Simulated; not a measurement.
# Simulated STM of Ru(0001)-(2x2)-Cl, hcp site

What would an STM show on Ru(0001)-(2x2)-Cl, hcp site at several biases?

Program: an electronic-structure code. Level of theory: plane-wave DFT, r2SCAN, built-in PAW, in the first sound run; inputs show where later runs differ. Results are calculated unless marked as measured.

Report form: the programs' logs are mostly left out.

## Step 1: The structure

The cell holds 17 atoms: 16 Ru and 1 Cl. Cell: a = 5.400 Å, b = 5.400 Å, c = 25.407 Å, α = 90.0°, β = 90.0°, γ = 60.0°. Vacuum lies along c.

## Step 2: Relaxation

The structure is relaxed first, because levels and dipoles at a surface follow the positions of the outer atoms.

Contents of input.yaml:

```yaml
crystal:
  lattice:
    - [5.4, 0.0, 0.0]
    - [2.7, 4.6765371804, 0.0]
    - [0.0, 0.0, 25.4067863024]
  atoms:
    - { symbol: Ru, position: [0.33333333, 0.33333333, 0.3345562835] }
    - { symbol: Ru, position: [0.33333333, 0.83333333, 0.3345562835] }
    - { symbol: Ru, position: [0.83333333, 0.33333333, 0.3345562835] }
    - { symbol: Ru, position: [0.83333333, 0.83333333, 0.3345562835] }
    - { symbol: Ru, position: [0.0, 0.0, 0.4187227725] }
    - { symbol: Ru, position: [0.0, 0.5, 0.4187227725] }
    - { symbol: Ru, position: [0.5, 0.0, 0.4187227725] }
    - { symbol: Ru, position: [0.5, 0.5, 0.4187227725] }
    - { symbol: Ru, position: [0.33333333, 0.33333333, 0.5028892615] }
    - { symbol: Ru, position: [0.33333333, 0.83333333, 0.5028892615] }
    - { symbol: Ru, position: [0.83333333, 0.33333333, 0.5028892615] }
    - { symbol: Ru, position: [0.83333333, 0.83333333, 0.5028892615] }
    - { symbol: Ru, position: [0.0, 0.0, 0.5870557505] }
    - { symbol: Ru, position: [0.0, 0.5, 0.5870557505] }
    - { symbol: Ru, position: [0.5, 0.0, 0.5870557505] }
    - { symbol: Ru, position: [0.5, 0.5, 0.5870557505] }
    - { symbol: Cl, position: [0.3333333333, 0.3333333333, 0.6654437165] }
kpoints:
  mp_grid: { grid: [6, 6, 1] }
hamiltonian:
  xc: r2scan
scf:
  occupations: { method: fermi_dirac, width: 0.1 }
  convergence: { dr2_threshold: 1.0e-08 }
efield:
  axis: 3
  dipole_correction: true
  ramp_position: 0.97
  ramp_width: 0.06
relax:
  f_tol: 0.015
  max_steps: 90
  constraints: [{ sites: [0, 1, 2, 3, 4, 5, 6, 7] }]
output:
  write_potential: true
  write_density: true
  volumetric_format: npy
```

The run is started by

```bash
dft run input.yaml --threads 4 --pin off --max-ram 12288MiB --backend cpu --events-out ev --progress --plain --runs-dir out
```

The job ended after 4.2 min (4 threads of Arm Neoverse V1, shared host; peak memory 3.8 GiB; 16 min of CPU time).

This run has no spin polarisation although its electron count is odd.

The steps of the relaxation:

```
step  energy less that of the first step (eV)  largest force component (eV/Å)
   1                                   0.0000                          1.4209
   2                                  -0.1454                          1.1449
   3                                  -0.1932                          0.1048
   4                                  -0.1947                          0.0369
   5                                  -0.1948                          0.0099
```

The run keeps the 6 symmetry operations that it works with, so distortions that break them were not tested.

The atoms that moved most (Å):

```
atom      dx      dy      dz  length
Ru13   0.000   0.000  -0.125   0.125
Cl17   0.000   0.000  -0.114   0.114
Ru14   0.018  -0.011  -0.080   0.083
Ru15   0.000   0.021  -0.080   0.083
Ru16  -0.018  -0.011  -0.080   0.083
 Ru9   0.000   0.000  -0.024   0.024
Ru10   0.008  -0.005   0.003   0.009
Ru11   0.000   0.009   0.003   0.009
```

Final coordinates:

```cif
data_structure
_symmetry_space_group_name_H-M 'P 1'
_symmetry_Int_Tables_number 1
_cell_length_a 5.4000
_cell_length_b 5.4000
_cell_length_c 25.4068
_cell_angle_alpha 90.000
_cell_angle_beta 90.000
_cell_angle_gamma 60.000
_cell_volume 641.61
loop_
_atom_site_label
_atom_site_type_symbol
_atom_site_fract_x
_atom_site_fract_y
_atom_site_fract_z
_atom_site_occupancy
Ru1 Ru 0.33333 0.33333 0.33456 1
Ru2 Ru 0.33333 0.83333 0.33456 1
Ru3 Ru 0.83333 0.33333 0.33456 1
Ru4 Ru 0.83333 0.83333 0.33456 1
Ru5 Ru 0.00000 0.00000 0.41872 1
Ru6 Ru 0.00000 0.50000 0.41872 1
Ru7 Ru 0.50000 0.00000 0.41872 1
Ru8 Ru 0.50000 0.50000 0.41872 1
Ru9 Ru 0.33333 0.33333 0.50195 1
Ru10 Ru 0.33526 0.83237 0.50300 1
Ru11 Ru 0.83237 0.33526 0.50300 1
Ru12 Ru 0.83237 0.83237 0.50300 1
Ru13 Ru 0.00000 0.00000 0.58215 1
Ru14 Ru 0.00450 0.49775 0.58391 1
Ru15 Ru 0.49775 0.00450 0.58391 1
Ru16 Ru 0.49775 0.49775 0.58391 1
Cl17 Cl 0.33333 0.33333 0.66097 1
```

Numbers from this step:

- energy at zero smearing: -95328.2714 eV
- work function, upper face: 4.880 eV
- work function, lower face: 5.036 eV
- dipole along the normal: 0.02177 e·Å
- step between the vacuum levels: -0.1560 eV

The relaxation took 5 steps and lowered the energy by 0.19 eV; the largest force on the free atoms ends at 0.0099 eV/Å.

The work function of the upper face is 4.88 eV.

## Step 3: Band densities for the images

This step: plane-wave DFT, r2SCAN, built-in PAW; Tersoff-Hamann images.

In the Tersoff-Hamann model the current follows the density of the states between the Fermi level and the bias, at the tip's place. That density is a faint tail, so the mesh is dense, empty bands are added and converged tightly, and narrow windows give the spectrum.

Contents of input.yaml:

```yaml
crystal:
  lattice:
    - [5.4, 0.0, 0.0]
    - [2.7, 4.6765371804, 0.0]
    - [0.0, 0.0, 25.4067863024]
  atoms:
    - { symbol: Ru, position: [0.3333333333, 0.3333333333, 0.3345562835] }
    - { symbol: Ru, position: [0.3333333333, 0.8333333333, 0.3345562835] }
    - { symbol: Ru, position: [0.8333333333, 0.3333333333, 0.3345562835] }
    - { symbol: Ru, position: [0.8333333333, 0.8333333333, 0.3345562835] }
    - { symbol: Ru, position: [0.0, 0.0, 0.4187227725] }
    - { symbol: Ru, position: [0.0, 0.5, 0.4187227725] }
    - { symbol: Ru, position: [0.5, 0.0, 0.4187227725] }
    - { symbol: Ru, position: [0.5, 0.5, 0.4187227725] }
    - { symbol: Ru, position: [0.3333333333, 0.3333333333, 0.5019476925] }
    - { symbol: Ru, position: [0.3352589729, 0.8323705135, 0.5030027878] }
    - { symbol: Ru, position: [0.8323705135, 0.3352589729, 0.5030027878] }
    - { symbol: Ru, position: [0.8323705135, 0.8323705135, 0.5030027878] }
    - { symbol: Ru, position: [0.0, 0.0, 0.5821493034] }
    - { symbol: Ru, position: [0.0044989008, 0.4977505496, 0.5839104436] }
    - { symbol: Ru, position: [0.4977505496, 0.0044989008, 0.5839104436] }
    - { symbol: Ru, position: [0.4977505496, 0.4977505496, 0.5839104436] }
    - { symbol: Cl, position: [0.3333333333, 0.3333333333, 0.6609676651] }
kpoints:
  mp_grid: { grid: [12, 12, 1] }
hamiltonian:
  xc: r2scan
scf:
  occupations: { method: fermi_dirac, width: 0.05 }
  convergence: { dr2_threshold: 1.0e-09 }
  n_extra_bands: 33
efield:
  axis: 3
  dipole_correction: true
  ramp_position: 0.97
  ramp_width: 0.06
output:
  band_densities:
    - { e_range: [-0.2, 0] }
    - { e_range: [-0.7, 0] }
    - { e_range: [-1.5, 0] }
    - { e_range: [0, 0.2] }
    - { e_range: [0, 0.7] }
    - { e_range: [0, 1.5] }
    - { e_range: [-2.0, -1.8] }
    - { e_range: [-1.8, -1.6] }
    - { e_range: [-1.6, -1.4] }
    - { e_range: [-1.4, -1.2] }
    - { e_range: [-1.2, -1.0] }
    - { e_range: [-1.0, -0.8] }
    - { e_range: [-0.8, -0.6] }
    - { e_range: [-0.6, -0.4] }
    - { e_range: [-0.4, -0.2] }
    - { e_range: [0.2, 0.4] }
    - { e_range: [0.4, 0.6] }
    - { e_range: [0.6, 0.8] }
    - { e_range: [0.8, 1.0] }
    - { e_range: [1.0, 1.2] }
    - { e_range: [1.2, 1.4] }
    - { e_range: [1.4, 1.6] }
    - { e_range: [1.6, 1.8] }
    - { e_range: [1.8, 2.0] }
  band_residual_tolerance: 0.0001
  dos: { projected: true, e_range: [-5, 4] }
  write_potential: true
  write_density: true
  volumetric_format: npy
```

Elapsed: 7.8 min, on 4 threads; peak memory 5.2 GiB; 31 min of CPU time.

This step gave:

```
energy at zero smearing        : -95328.2314 eV
work function, upper face      : 4.866 eV
work function, lower face      : 5.001 eV
dipole along the normal        : 0.01893 e·Å
decay constant at -0.2 V       : 1.310 Å⁻¹
decay constant at -0.7 V       : 1.356 Å⁻¹
decay constant at -1.5 V       : 1.392 Å⁻¹
decay constant at +0.2 V       : 1.252 Å⁻¹
decay constant at +0.7 V       : 1.228 Å⁻¹
decay constant at +1.5 V       : 1.152 Å⁻¹
step between the vacuum levels : -0.1356 eV
```

Tip height over the top atom over a1 and a2. Constant current at the density 1.433e-06 e/Å^3, sample bias +0.2 V.

Values in Å, 12 rows by 16 columns, each cell a mean:
```
2.87 2.87 2.85 2.84 2.82 2.83 2.84 2.86 2.87 2.87 2.85 2.83 2.82 2.82 2.84 2.85
2.87 2.88 2.87 2.85 2.81 2.76 2.73 2.71 2.70 2.70 2.70 2.70 2.72 2.75 2.79 2.83
2.89 2.92 2.93 2.91 2.86 2.80 2.73 2.66 2.61 2.59 2.58 2.59 2.63 2.69 2.76 2.83
2.95 3.01 3.04 3.04 3.00 2.94 2.85 2.76 2.64 2.57 2.54 2.53 2.58 2.65 2.75 2.85
3.00 3.08 3.13 3.15 3.14 3.09 3.02 2.92 2.78 2.67 2.59 2.55 2.57 2.65 2.76 2.88
3.03 3.13 3.20 3.24 3.24 3.22 3.17 3.09 2.96 2.83 2.70 2.62 2.60 2.65 2.76 2.89
3.02 3.14 3.22 3.28 3.31 3.31 3.28 3.22 3.12 3.00 2.87 2.75 2.67 2.68 2.76 2.87
2.98 3.10 3.20 3.27 3.32 3.34 3.33 3.29 3.21 3.11 3.00 2.88 2.77 2.74 2.77 2.85
2.93 3.03 3.13 3.22 3.29 3.32 3.33 3.31 3.25 3.18 3.08 2.97 2.86 2.81 2.80 2.83
2.88 2.94 3.03 3.11 3.20 3.24 3.27 3.27 3.24 3.18 3.11 3.02 2.93 2.87 2.84 2.84
2.87 2.89 2.94 3.00 3.07 3.13 3.17 3.18 3.17 3.13 3.08 3.01 2.94 2.89 2.87 2.86
2.87 2.87 2.87 2.89 2.94 2.98 3.02 3.05 3.05 3.03 3.00 2.95 2.91 2.88 2.87 2.87
```
Columns: a1 from 0 to 0.95; rows upwards: a2 from 0 to 0.95.

Tip height over the top atom over a1 and a2. Constant current at the density 5.477e-06 e/Å^3, sample bias +0.7 V.

Values in Å, 12 rows by 16 columns, each cell a mean:
```
2.80 2.80 2.79 2.77 2.76 2.77 2.79 2.81 2.83 2.82 2.81 2.78 2.76 2.76 2.77 2.79
2.81 2.82 2.81 2.79 2.74 2.69 2.66 2.64 2.63 2.63 2.62 2.63 2.64 2.68 2.72 2.77
2.85 2.88 2.89 2.87 2.81 2.73 2.65 2.58 2.52 2.50 2.50 2.51 2.55 2.61 2.69 2.77
2.92 2.99 3.03 3.03 2.98 2.91 2.81 2.69 2.56 2.49 2.46 2.46 2.49 2.57 2.68 2.80
2.99 3.09 3.14 3.17 3.15 3.10 3.01 2.89 2.72 2.59 2.50 2.47 2.49 2.56 2.69 2.84
3.03 3.14 3.22 3.27 3.28 3.25 3.19 3.09 2.93 2.77 2.63 2.53 2.51 2.57 2.69 2.85
3.02 3.15 3.25 3.32 3.36 3.36 3.32 3.25 3.13 2.99 2.83 2.68 2.59 2.60 2.69 2.83
2.96 3.10 3.22 3.31 3.38 3.39 3.38 3.33 3.24 3.12 2.98 2.83 2.70 2.66 2.69 2.79
2.89 3.02 3.15 3.25 3.34 3.37 3.38 3.36 3.29 3.20 3.08 2.95 2.81 2.74 2.73 2.77
2.83 2.91 3.01 3.12 3.22 3.28 3.31 3.31 3.27 3.21 3.12 3.01 2.89 2.81 2.78 2.78
2.81 2.84 2.90 2.97 3.07 3.14 3.19 3.21 3.19 3.15 3.08 3.00 2.90 2.84 2.81 2.80
2.80 2.81 2.82 2.84 2.90 2.96 3.01 3.04 3.05 3.03 2.99 2.93 2.86 2.82 2.81 2.80
```
Columns: a1 from 0 to 0.95; rows upwards: a2 from 0 to 0.95.

Tip height over the top atom over a1 and a2. Constant current at the density 2.898e-05 e/Å^3, sample bias +1.5 V.

Values in Å, 12 rows by 16 columns, each cell a mean:
```
2.74 2.74 2.74 2.74 2.76 2.79 2.82 2.85 2.86 2.86 2.84 2.82 2.78 2.75 2.74 2.73
2.78 2.79 2.79 2.77 2.73 2.70 2.67 2.66 2.66 2.65 2.65 2.65 2.66 2.68 2.71 2.75
2.86 2.89 2.90 2.88 2.82 2.75 2.67 2.59 2.52 2.48 2.48 2.49 2.54 2.62 2.70 2.79
2.95 3.02 3.05 3.05 3.01 2.94 2.84 2.72 2.57 2.46 2.40 2.40 2.47 2.58 2.72 2.84
3.02 3.10 3.15 3.17 3.16 3.11 3.03 2.92 2.76 2.61 2.48 2.42 2.46 2.58 2.73 2.88
3.05 3.15 3.22 3.26 3.27 3.25 3.19 3.10 2.96 2.81 2.65 2.53 2.50 2.58 2.73 2.89
3.04 3.16 3.25 3.31 3.34 3.34 3.31 3.25 3.14 3.01 2.87 2.72 2.60 2.62 2.72 2.87
2.99 3.12 3.22 3.30 3.35 3.37 3.35 3.32 3.24 3.14 3.01 2.87 2.72 2.67 2.71 2.83
2.91 3.04 3.16 3.25 3.32 3.35 3.36 3.34 3.28 3.20 3.10 2.98 2.83 2.74 2.72 2.78
2.82 2.92 3.03 3.13 3.22 3.27 3.30 3.30 3.27 3.21 3.13 3.03 2.90 2.80 2.75 2.75
2.76 2.82 2.90 2.99 3.09 3.15 3.19 3.21 3.19 3.16 3.10 3.02 2.91 2.83 2.76 2.74
2.73 2.75 2.79 2.85 2.92 2.99 3.03 3.06 3.07 3.05 3.01 2.95 2.88 2.81 2.76 2.73
```
Columns: a1 from 0 to 0.95; rows upwards: a2 from 0 to 0.95.

Tip height over the top atom over a1 and a2. Constant current at the density 1.060e-05 e/Å^3, sample bias -1.5 V.

Ten even steps from '0' (2.33 Å) to '9' (3.45 Å):
```
00001123445544321100
00000112233333221100
11111111122222211111
22222111111111111111
33333322111111111122
44555443221111111223
55666655432111111234
56777776543211111234
67788887765321111235
67889998876532111235
67889999887643211234
57889999988754211124
56789999998765321123
45789999999875421112
34678999999876431111
23567899999876532101
12356788888876532100
01235677888776532100
00123456777765432100
00012345566655432100
```
Columns: a1 from 0 to 0.95; rows upwards: a2 from 0 to 0.95.

Density over a1 and a2. Constant height 4.5 Å over the top atom, sample bias -0.2 V.

Ten even steps from '_' (1.08 × 1e-8 e/Å³) to '@' (5.33 × 1e-8 e/Å³):
```
__________......::::::::::::......______
______________..................________
__________________............__________
............__________________________..
....::::........____________________....
::::::--::::::......______________......
----========----::....____________....::
--====++++++====--::....__________....::
--==++********++==--::....________....::
--++**####%%####**++--::....______....::
--++**##%%%%%%%%##**++--::....____....::
--==**##%%@@@@@@%%##**==--::..______..::
--==++##%%@@@@@@@@%%##++==--....____....
::--==**##%%@@@@@@%%##**==--::..______..
..::==++**%%%%@@@@%%%%**++==::....____..
....::==++**##%%%%%%##**++==::....______
__..::--==++**########**++==--::..______
____..::::====++******++====::::..______
______....::--====++++====--::....______
________....::--------------::....______
```
Columns: a1 from 0 to 0.95; rows upwards: a2 from 0 to 0.95.

Table of local density of states 4 A over the top atom by energy, zero at the Fermi level; values in e/(Å³ eV):

```
energy (eV)  mean over the cell  over Cl (atom 17)  over Ru (atom 13)
      -1.90              2.5e-7             6.0e-7             9.7e-8
      -1.70              1.8e-7             3.6e-7             8.8e-8
      -1.50              2.8e-7             5.6e-7             1.7e-7
      -1.30              7.6e-7             2.6e-6             1.5e-7
      -1.10              5.5e-7             1.6e-6             1.7e-7
      -0.90              2.9e-7             1.0e-6             4.8e-8
      -0.70              5.6e-7             1.8e-6             8.3e-8
      -0.50              3.3e-7             9.7e-7             1.0e-7
      -0.30              1.6e-7             3.4e-7             9.4e-8
      -0.10              4.3e-7             1.1e-6             1.8e-7
       0.10              5.7e-7             1.2e-6             4.3e-7
       0.30              1.3e-6             3.1e-6             7.9e-7
       0.50              3.4e-7             7.2e-7             2.6e-7
       0.70              1.1e-6             1.8e-6             1.0e-6
       0.90              2.5e-6             5.3e-6             1.6e-6
       1.10              4.1e-6             9.2e-6             2.2e-6
       1.30              2.7e-6             4.8e-6             2.0e-6
       1.50              3.1e-6             4.8e-6             2.7e-6
       1.70              7.3e-6             1.4e-5             4.3e-6
       1.90              6.8e-6             1.4e-5             3.6e-6
```

States from -0.2 to 0 eV. Table of planar mean of the window's density by height over the top atom:

```
height over the top atom (Å)  planar mean of the window's density (e/Å³)
                        1.50                                      7.9e-5
                        1.75                                      3.9e-5
                        2.00                                      1.9e-5
                        2.25                                      9.6e-6
                        2.50                                      4.8e-6
                        2.75                                      2.4e-6
                        3.00                                      1.2e-6
                        3.25                                      6.3e-7
                        3.50                                      3.2e-7
                        3.75                                      1.7e-7
                        4.00                                      8.7e-8
                        4.25                                      4.5e-8
                        4.50                                      2.4e-8
                        4.75                                      1.2e-8
                        5.00                                      6.6e-9
                        5.25                                      3.5e-9
                        5.50                                      1.8e-9
                        5.75                                     9.7e-10
                        6.00                                     5.2e-10
                        6.25                                     2.7e-10
                        6.50                                     1.4e-10
                        6.75                                     7.3e-11
                        7.00                                     3.7e-11
```

Projected DOS per atom over height of the atomic layer and energy from the Fermi level. Layers: Ru4 Ru4 Ru4 Ru4 Cl from below.

Values in states/eV, 22 rows by 5 columns, each cell a mean:
```
0.24 0.21 0.21 0.22 0.05
0.21 0.20 0.19 0.22 0.06
0.28 0.25 0.23 0.25 0.07
0.26 0.23 0.22 0.29 0.11
0.45 0.31 0.29 0.34 0.12
0.98 1.30 1.32 1.15 0.20
1.32 1.78 1.88 1.36 0.28
1.77 1.48 1.61 1.75 0.37
1.13 0.90 0.75 0.90 0.13
1.39 0.93 0.83 1.30 0.17
1.38 0.75 0.68 1.06 0.10
1.40 0.72 0.62 1.07 0.16
1.35 0.82 0.70 1.19 0.27
1.76 1.41 1.10 1.54 0.26
2.21 1.43 1.32 1.96 0.25
1.90 1.27 1.40 1.85 0.28
1.44 1.45 1.58 1.46 0.29
1.11 1.23 1.39 1.24 0.30
1.03 1.02 0.98 0.81 0.29
0.95 1.04 0.99 0.74 0.32
1.36 1.58 1.45 1.22 1.26
1.24 1.26 1.02 1.13 0.68
```
Columns: height of the atomic layer (Å) from 8.5 to 16.8; rows upwards: energy from the Fermi level (eV) from -4.97 to 3.92.

Band density in the ca plane at fractional y = 0.333, with atoms of Ru and Cl within 0.2 Å of it.

Ten steps, logarithmic in the rise over the least value, from '0' (0.00 Å⁻³) to '9' (0.13 Å⁻³), each cell a mean:
```
78886323433356764233443210000000000000000000
79997312222477875322333210000000000000000000
79997312222478876322333210000000000000000000
78886323433457764333443210000000000000000000
56554335543335542355554210000000000000000000
34332246643223322466554211100000000000000000
45554335543334432355553122210000000000000000
78786323433356753233442234421000000000000000
89997312222467874222221333431000000000000000
79997312222467875222211333331000000000000000
78886323433357763233442234421000000000000000
55554335543335532355553123210000000000000000
33332246643223322466553211100000000000000000
55554235543334432355554210000000000000000000
```
Columns run along c (16.0 Å, from fractional 0.31 to 0.94 of the cell), rows up along a (5.4 Å). Atoms in or near the plane, at fractional coordinates: Ru at (0.33, 0.33), Ru at (0.33, 0.83), Ru at (0.50, 0.33), Ru at (0.50, 0.83), Cl at (0.66, 0.33).

Band density in the ca plane at fractional y = 0.333, with atoms of Ru and Cl within 0.2 Å of it.

Values in Å⁻³, 8 rows by 16 columns, each cell a mean:
```
0.23 0.17 0.01 0.02 0.08 0.14 0.02 0.02 0.01 0.00 0.00 0.00 0.00 0.00 0.00 0.00
0.29 0.23 0.01 0.01 0.10 0.18 0.02 0.02 0.01 0.00 0.00 0.00 0.00 0.00 0.00 0.00
0.08 0.06 0.03 0.03 0.04 0.05 0.03 0.05 0.01 0.00 0.00 0.00 0.00 0.00 0.00 0.00
0.04 0.03 0.05 0.04 0.02 0.02 0.05 0.07 0.01 0.01 0.00 0.00 0.00 0.00 0.00 0.00
0.24 0.18 0.01 0.02 0.07 0.12 0.02 0.03 0.01 0.02 0.01 0.00 0.00 0.00 0.00 0.00
0.31 0.24 0.01 0.01 0.08 0.15 0.01 0.02 0.01 0.02 0.01 0.00 0.00 0.00 0.00 0.00
0.09 0.06 0.03 0.03 0.04 0.04 0.03 0.05 0.01 0.01 0.00 0.00 0.00 0.00 0.00 0.00
0.04 0.03 0.05 0.04 0.02 0.02 0.05 0.06 0.01 0.00 0.00 0.00 0.00 0.00 0.00 0.00
```
Columns run along c (16.0 Å, from fractional 0.31 to 0.94 of the cell), rows up along a (5.4 Å). Atoms in or near the plane, at fractional coordinates: Ru at (0.33, 0.33), Ru at (0.33, 0.83), Ru at (0.50, 0.33), Ru at (0.50, 0.83), Cl at (0.66, 0.33).

Band density in the ca plane at fractional y = 0.333, with atoms of Ru and Cl within 0.2 Å of it.

Ten steps, logarithmic in the rise over the least value, from '0' (0.00 × 1e-1 Å⁻³) to '9' (8.43 × 1e-1 Å⁻³), each cell a mean:
```
78886434443457764334543210000000000000000000
89997422323478886333333210000000000000000000
89997422223578886333333210000000000000000000
78886434433467764334443210000000000000000000
56654345654345543456654210000000000000000000
44443346654333332467653211100000000000000000
55554345654345543456653222211000000000000000
78886434443457764345542244432000000000000000
89997422323478875334431343542100000000000000
89997422223478875333421443543100000000000000
78886434433467764335542344432100000000000000
56654345654345543456652222221000000000000000
44443346654333332467653211100000000000000000
55554345654344543456654210000000000000000000
```
Columns run along c (16.0 Å, from fractional 0.31 to 0.94 of the cell), rows up along a (5.4 Å). Atoms in or near the plane, at fractional coordinates: Ru at (0.33, 0.33), Ru at (0.33, 0.83), Ru at (0.50, 0.33), Ru at (0.50, 0.83), Cl at (0.66, 0.33).

By hand: a state at energy E under a flat barrier decays with κ = 0.512 √(barrier in eV) Å⁻¹. For the window at +0.2 V the mean barrier is 4.87 − (+0.10) = 4.77 eV, so κ = 1.12 Å⁻¹ for states at the zone centre; the fit gives 1.25 Å⁻¹. It is larger, as for states with momentum along the surface, which decay faster.

Over the biases and setpoints the corrugation runs from 0.53 to 1.1 Å.

(Continued in part 2 of 2.)

[Logs are printed without paths, hosts, clocks, repeated set-up lines and the standing remarks that a program may print on its own settings, such as how far it seeks lower states.]

[Hosts, paths, dates, database ids (printed as entryN), source tags and the programs' standing remarks are cut or masked in the printed files.]
